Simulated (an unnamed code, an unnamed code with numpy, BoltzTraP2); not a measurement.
## Al2SbP (invented, CuAu-ordered zincblende type): |S| of holes against n = N_ionised, fitted and tested on a withheld row

System: Al2SbP (invented, CuAu-ordered zincblende type), 1 P, 1 Sb and 2 Al in the cell, space group P-4m2. Cell as run: a = 4.071, b = 4.071, c = 5.777 Å, angles 90.0, 90.0, 90.0°, 4 atoms. From the study “What limits the mobility in Al2SbP (invented, CuAu-ordered zincblende type)”.

Method: DFT LDA, scalar-relativistic, plane waves, PAW (unnamed code). Settings shared by all rows: cutoff 420 eV. The relaxation-time mobilities include in-scattering, computed again from the inputs after a first pass without it. The continuum model cannot tell whether a carrier traps itself on a few atoms, as holes do in many halides and oxides. Two models stand side by side: the polaron model dresses the carrier and counts polar modes alone, while the relaxation-time model keeps the bare mass and adds acoustic and impurity scattering, so their mobilities need not agree. Hellwarth's formula also reads low where kT is well under the phonon energy, by about 3kT/2ħω. These are closed-form models on parabolic, isotropic bands, good for trends.

Parabolic valleys; elastic rates added, polar scattering with in-scattering (Rode's ladder).

The table, with one value held back:

```csv
n = N_ionised (cm⁻³),|S| of holes (μV/K)
1.000e15,1067
1.000e16,871
1.000e17,682
1.000e18,?
1.000e19,334
1.000e20,154
```

Q: What |S| of holes should the row at n = N_ionised = 1.000e18 cm⁻³ hold? Fit a suitable law to the other rows.

**Law.** For a non-degenerate semiconductor the Seebeck coefficient moves by (k/e) ln 10 = 198 μV/K for each decade of carriers, a straight line in log10 n. Only rows with |S| over 200 μV/K (a picked bound, near the onset of degeneracy) and past any maximum of |S| are used. In symbols, S = c0 + c1 log10 n, with |S| of holes in μV/K.

**Fit.** Least squares on 4 rows: the means are 16.75 for log10 n and 738.5 for the value; the sums about the means are Sxx = 8.75 and Sxy = -1598.5. So c1 = Sxy/Sxx = -182.69 and c0 = 738.5 − c1 × 16.75 = 3798.49.

```csv
n = N_ionised (cm⁻³),log10 n,computed,fit,computed − fit
1.000e15,15,1067,1058.1,8.9
1.000e16,16,871,875.4,-4.4
1.000e17,17,682,692.8,-10.8
1.000e19,19,334,327.4,6.6
```

The slope is -183 μV/K a decade, 92 % of the non-degenerate 198.

**Prediction.** At n = N_ionised = 1.000e18 cm⁻³, log10 n = 18, so the law predicts 510.1 μV/K. The computed value is 507 μV/K, 3.1 below the prediction (0.6 % of it). The row lies between fitted rows, so this is an interpolation. The miss is smaller than the rms residual of the fit, 8.0.

Wall times in the study that this comes from, which may hold more runs than are used here (LDA, Al2SbP, 4 atoms), all on 2 threads of Intel Xeon Platinum 8375C at 2.90GHz (Ice Lake), shared host:

| program | run | k-mesh | cutoff | dense mesh | runs | wall time |
| --- | --- | --- | --- | --- | --- | --- |
| unnamed code | SCF | 4×4×4 | 420 eV | – | 1 | 1.2 s |
| unnamed code | cell relaxation | 6×6×4 | 420 eV | – | 1 | 8.9 s |
| unnamed code | cell relaxation | 10×10×6 | 420 eV | – | 2 | 12 to 30 s each |
| unnamed code | SCF | 10×10×6 | 420 eV | – | 1 | 5.4 s |
| unnamed code | SCF, dense-mesh levels and bands, from a saved state | 10×10×6 | 420 eV | 14×14×10 | 1 | 18 s |
| unnamed code | SCF and states at listed k-points, from a saved state | 10×10×6 | 420 eV | – | 1 | 19 s |
| BoltzTraP2 | BoltzTraP2 interpolation and integration | – | – | 14×14×10 | 1 | 5.8 s |
| unnamed code | relaxation of atoms and states at listed k-points | 8×8×6 | 420 eV | – | 6 | 14 to 27 s each |
| unnamed code | SCF | 8×8×6 | 420 eV | – | 2 | 5.1 to 37 s each |
| unnamed code | DFPT phonons | 10×10×6 | 420 eV | – | 1 | 3 min |

[Launcher and loader lines and one remark on files are left out of these logs.]

[Logs are printed without paths, hosts, clocks, repeated set-up lines and the standing remarks that a program may print on its own settings, such as how far it seeks lower states.]

[Hosts, paths, dates, database ids (printed as entryN), source tags and the programs' standing remarks are cut or masked in the printed files.]
